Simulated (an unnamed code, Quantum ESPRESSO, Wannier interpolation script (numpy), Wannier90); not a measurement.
# free-standing square Rh monolayer, spacing 2.74 A: intrinsic Hall effects, part 3 of 3

How large a transverse current does the Berry curvature of free-standing square Rh monolayer, spacing 2.74 A drive, and how does it follow the filling?

Quantum ESPRESSO and Wannier90; PBE, plane waves, spinors with spin–orbit coupling; Wannier interpolation.

So far. Step 2 (SCF on spinors): The run ends ferromagnetic, in the typed pattern.

**9. Berry-phase sums**

Level of this step: Wannier interpolation of PBE plane-wave DFT on spinors with spin-orbit coupling, PseudoDojo norm-conserving fully relativistic potentials; rigid bands, intrinsic parts; majority spin along the axis (Wannier interpolation script (numpy)).

Now the model is summed over the zone. Several meshes show the convergence; the finer ones use the symmetry of the state to skip equivalent points.

A script takes Wannier90's subspace and gauge as they are, with no iterations of its own, and reads the exact spin matrices. Pairs of states closer than 0.02 eV are damped in the spin and orbital sums (the key broadening serves the optics alone). Meshes are rounded to multiples of the Wannier mesh, and the results are averaged over the point group, which imposes its zeros and equalities. The cell holds 14.0 Å along the normal, vacuum included. Logs give S/cm of that cell; tables and results give the sheet's conductance, and components with a current or field along the normal have no meaning. The axis is that of the majority spin, which the programs print as a positive magnetization.

berry.in reads:

```
seed = w
model = wannier90
reduce_mesh = true
fermi_energy = -1.62530
temperature = 100
threads = 2
electrons = 9
moments = -0.000 0.000 1.335
meshes = 60 60 1  125 125 1  190 190 1
outer_window = -6.01 26.57
frozen_window = -6.01 1.37
broadening = 0.05
plane = -0.5 -0.5 -0.0  1 0 0  0 1 0
plane_points = 61
node_window = 0.2
node_mesh = 14
```

The run is started by

```bash
$ python berry.py berry.in
```

The program printed:

```text
Wannier interpolation of Berry-phase quantities

 bands 81, functions 18, k-points 25 (5 5 1), neighbours 6
 states in the outer window: 67 to 80; frozen: 10 to 14
 subspace: Omega_I = 17.4064 A^2 [...]; least singular value of the projections 1.57e-01; [...]; share on the trial orbitals 0.9872
 total spread 28.0909 A^2
   n      centre (A)                     spread (A^2)
   1    0.0000    0.0000    7.0000     2.1824
   2    0.0000    0.0000    7.0000     2.2298
   3    0.0000    0.0000    7.0000     2.5172
   4    0.0000    0.0000    7.0000     2.5876
   5    0.0000    0.0000    7.0000     2.5919
   6    0.0000    0.0000    7.0000     2.6419
[...]
sums are averaged over 16 operations of the point group (8 with time reversal)
 Fermi level of the model for 9 electrons at 100 K: -1.6850 eV (-60 meV from the typed one)
 model ready after 1 s

 anomalous Hall conductivity at the Fermi level (S/cm)
   mesh            T = 0: yz          zx          xy    |  T: yz          zx          xy       seconds   points summed
   60   60    1          0.0         0.0       232.0  |         0.0         0.0       248.7       1.1      3600
  125  125    1          0.0         0.0       235.6  |         0.0         0.0       233.5       0.7      2275
  190  190    1          0.0         0.0       245.5  |         0.0         0.0       232.9       1.6      5250
 mesh 60 60 1: spin Hall z:xy x:yz y:zx     112.5       0.0       1.6; orbital     468.3    -222.9    -258.0; Nernst   0.000   0.000   0.607
 mesh 125 125 1: spin Hall z:xy x:yz y:zx     105.8       0.1       1.6; orbital     468.4    -222.7    -254.1; Nernst   0.000   0.000   0.696
 mesh 190 190 1: spin Hall z:xy x:yz y:zx     105.9       0.0       1.6; orbital     469.0    -222.8    -252.7; Nernst   0.000   0.000   0.759
 largest part removed by the averaging on the shifted mesh 60 60 1 (noise of model and mesh): ahc 0, shc 0, ohc 5

 at the Fermi level, T = 100 K: states below 8.999, density of states 1.913 /eV a cell
 anomalous Nernst conductivity yz zx xy (A/(m K)):     0.000     0.000     0.759
 plasma energies xx yy zz (eV):    3.692    3.692    0.000
 spin moment of the model (muB):    0.000    0.000    1.492
 orbital moment about the atoms (muB):   0.0000   0.0000   0.1936
 spin Hall conductivity ((hbar/e) S/cm); rows current, columns field
   x         0.0        0.0        0.0
             0.0        0.0        0.0
             0.0       -1.6        0.0
   y         0.0        0.0        0.0
             0.0        0.0        0.0
             1.6        0.0        0.0
   z         0.0      105.9        0.0
          -105.9        0.0        0.0
             0.0        0.0        0.0
 orbital (atom-centred) Hall conductivity ((hbar/e) S/cm); rows current, columns field
   x         0.0        0.0        0.0
             0.0        0.0     -222.8
             0.0      252.7        0.0
   y         0.0        0.0      222.8
             0.0        0.0        0.0
          -252.7        0.0        0.0
   z         0.0      469.0        0.0
          -469.0        0.0        0.0
             0.0        0.0        0.0
[...]
curvature map on 61 x 61 points: largest |Omega| x y z (A^2)        0.0        0.0      641.5

 touching points of neighbouring bands within 0.2 eV: 0 found (0 s; the search isn't exhaustive)
    k (fractional)              lower band  E-EF (eV)  Chern number

 done after 5 s
```

Run time: 5.8 s. Hardware: 2 threads of Arm Neoverse V1, shared host; peak memory 0.13 GiB; 9.4 s of CPU time.

Counting electrons on the dense mesh moves the Fermi energy by -60 meV from the typed one; the mesh and smearing of the self-consistent run and the miss of the model all enter. All sums of the script use the moved value.

The model follows the run's bands within 1.5 eV of the Fermi energy to 19 meV r.m.s. and 143 meV at worst, inside the 50 and 400 meV that were set as limits.

On the meshes from coarse to fine the Hall conductance at 100 K reads 0.899, 0.844 and 0.842 e²/h. The last step changes it by under 1 %, so at the Fermi energy the sum has settled for this model.

On the meshes from coarse to fine the spin Hall component z:xy at 100 K reads 0.407, 0.382 and 0.383 (hbar/e) e²/h. The last step changes it by under 1 %, so at the Fermi energy the sum has settled for this model.

T = 100 K, mesh [190, 190, 1]. The anomalous Hall conductivity, xy by shift of the Fermi energy, zero at the neutral filling:

shift of the Fermi energy (eV), anomalous Hall conductivity, xy (e²/h) and a bar from the least value:
```
    -1.50      -2.37 
    -1.35      -1.68 ######
    -1.20      -1.36 ########
    -1.05      -0.16 ##################
    -0.95      -1.24 #########
    -0.80      -1.61 ######
    -0.65      -1.28 #########
    -0.50      -1.10 ##########
    -0.35       0.22 #####################
    -0.20       0.96 ###########################
    -0.05       1.29 ##############################
     0.00       0.84 ##########################
     0.05       0.21 #####################
     0.20       0.62 ########################
     0.35       0.63 #########################
     0.50       0.82 ##########################
     0.65       0.28 ######################
     0.80       0.12 ####################
     0.95       0.05 ####################
     1.05       0.04 ####################
     1.20       0.04 ####################
     1.35       0.03 ####################
     1.50       0.03 ####################
```

Bands and moments of 0 K. Table of anomalous Nernst conductivity, xy by T:

```csv
T (K),"anomalous Nernst conductivity, xy (nA/K)"
50,0.56
100,1.06
150,1.53
200,1.87
300,2.11
400,1.99
500,1.75
```

T = 100 K, mesh [190, 190, 1]. Table of spin Hall conductivity, z:xy by shift of the Fermi energy, zero at the neutral filling:

shift of the Fermi energy (eV), spin Hall conductivity, z:xy ((hbar/e) e²/h) and a bar from the least value:
```
    -1.50      -0.50 ########
    -1.40      -0.99 ###
    -1.35      -1.23 
    -1.25      -0.45 #########
    -1.20       0.02 ##############
    -1.10       0.21 ################
    -1.00       0.72 ######################
    -0.95       1.14 ###########################
    -0.85       1.43 ##############################
    -0.75       0.46 ###################
    -0.70       0.07 ###############
    -0.60      -0.31 ##########
    -0.55      -0.48 ########
    -0.45      -0.31 ##########
    -0.35       0.10 ###############
    -0.30       0.18 ################
    -0.20       0.36 ##################
    -0.10       0.63 #####################
    -0.05       0.58 ####################
     0.00       0.38 ##################
     0.05       0.10 ###############
     0.10       0.27 #################
     0.20       0.31 #################
     0.30       0.26 #################
     0.35       0.30 #################
     0.45       0.37 ##################
     0.55       0.28 #################
     0.60       0.13 ###############
     0.70      -0.15 ############
     0.75      -0.28 ###########
     0.85       0.05 ###############
     0.95       0.07 ###############
     1.00       0.07 ###############
     1.10       0.07 ###############
     1.20       0.07 ###############
     1.25       0.07 ###############
     1.35       0.07 ###############
     1.40       0.07 ###############
     1.50       0.07 ###############
```

Sign(Ω) log10(1 + |Ω|/Å²), Ω along z of the filled states over k along [1.0, 0.0, 0.0] and k along [0.0, 1.0, 0.0].

Values, 12 rows by 16 columns, each cell a mean:
```
 0.00 -0.01 -0.03  0.14  0.04  0.01 -0.07 -0.23 -0.23 -0.07  0.01  0.04  0.14 -0.03 -0.01  0.00
-0.02 -0.04  0.14  0.41  0.03 -0.05 -0.26 -1.13 -1.13 -0.26 -0.05  0.03  0.41  0.14 -0.04 -0.02
 0.09  0.23  0.62  0.05 -0.14 -0.28 -0.21 -0.39 -0.39 -0.21 -0.28 -0.14  0.05  0.62  0.23  0.09
 0.04  0.03 -0.02 -0.24 -0.08 -0.12 -0.09 -0.08 -0.08 -0.09 -0.12 -0.08 -0.24 -0.02  0.03  0.04
-0.01 -0.11 -0.14 -0.23 -0.08 -0.33 -0.45 -0.12 -0.12 -0.45 -0.33 -0.08 -0.23 -0.14 -0.11 -0.01
-0.13 -0.76 -0.93 -0.17 -0.05 -0.27  0.15  0.24  0.24  0.15 -0.27 -0.05 -0.17 -0.93 -0.76 -0.13
-0.13 -0.76 -0.93 -0.17 -0.05 -0.27  0.15  0.24  0.24  0.15 -0.27 -0.05 -0.17 -0.93 -0.76 -0.13
-0.01 -0.11 -0.14 -0.23 -0.08 -0.33 -0.45 -0.12 -0.12 -0.45 -0.33 -0.08 -0.23 -0.14 -0.11 -0.01
 0.04  0.03 -0.02 -0.24 -0.08 -0.12 -0.09 -0.08 -0.08 -0.09 -0.12 -0.08 -0.24 -0.02  0.03  0.04
 0.09  0.23  0.62  0.05 -0.14 -0.28 -0.21 -0.39 -0.39 -0.21 -0.28 -0.14  0.05  0.62  0.23  0.09
-0.02 -0.04  0.14  0.41  0.03 -0.05 -0.26 -1.13 -1.13 -0.26 -0.05  0.03  0.41  0.14 -0.04 -0.02
 0.00 -0.01 -0.03  0.14  0.04  0.01 -0.07 -0.23 -0.23 -0.07  0.01  0.04  0.14 -0.03 -0.01  0.00
```
Columns: k along [1.0, 0.0, 0.0] from -0.5 to 0.5; rows upwards: k along [0.0, 1.0, 0.0] from -0.5 to 0.5.

**10. By hand**

The log gives 232.9 S/cm for a cell 14.00 Å high. A sheet's conductance is that value times the height: 232.9 S/cm × 14.00×10⁻⁸ cm = 3.261×10⁻⁵ S. One quantum is e²/h = 3.874×10⁻⁵ S, so the sheet carries 0.842 e²/h, whatever the vacuum.

**11. Results**

- state: ferromagnetic
- anomalous Hall conductivity at 100 K, σ_xy: 0.842 e²/h
- anomalous Nernst conductivity at 100 K, α_xy: 1.06 nA/K
- spin Hall conductivity z:xy (spin:current,field) at 100 K: 0.383 (hbar/e) e²/h
- Wannier functions: 18, miss along the path 19 meV r.m.s. near the Fermi energy

What this shows: At 100 K the intrinsic Hall conductivity of the sheet is 0.842 e²/h. The spin Hall conductivity z:xy is 0.383 (hbar/e) e²/h. Within ±1.0 eV this spin Hall component is largest in size, about 1.4, with the Fermi energy shifted by -0.85 eV, and it changes sign in that range; away from zero shift the mesh wasn't checked. A shift of the Fermi energy by ±0.1 eV moves the largest component between 0.215 and 1.49 e²/h, so doping, disorder or another functional can change it much. The curvature is concentrated in small spots (up to 642 Å² on the map), which is why the sums need dense meshes. In the results only the spin Hall component with the spin along the moments is given; where spin–orbit splittings are small, it also hangs on the damping of close pairs (0.02 eV here). Only the intrinsic part is computed; wherever there are carriers, scattering adds side-jump and skew parts of either sign. The typed magnetic state was kept; it was not shown to be the lowest, and a real sample may order otherwise. The atoms were not relaxed.

[Logs and program files are shortened in this print: banners, set-up blocks, solver, clock and traceback lines can be left out without a mark of their own.]

[Logs are printed without paths, hosts, clocks, repeated set-up lines and the standing remarks that a program may print on its own settings, such as how far it seeks lower states.]

[Hosts, paths, dates, database ids (printed as entryN), source tags and the programs' standing remarks are cut or masked in the printed files.]

[Where a cell is said to come from a database of computed structures, the database is the Materials Project.]

[Lattice constants of own cells that a recipe calls measured were typed without a cited source.]

[This study's Quantum ESPRESSO runs used version 7.5.]
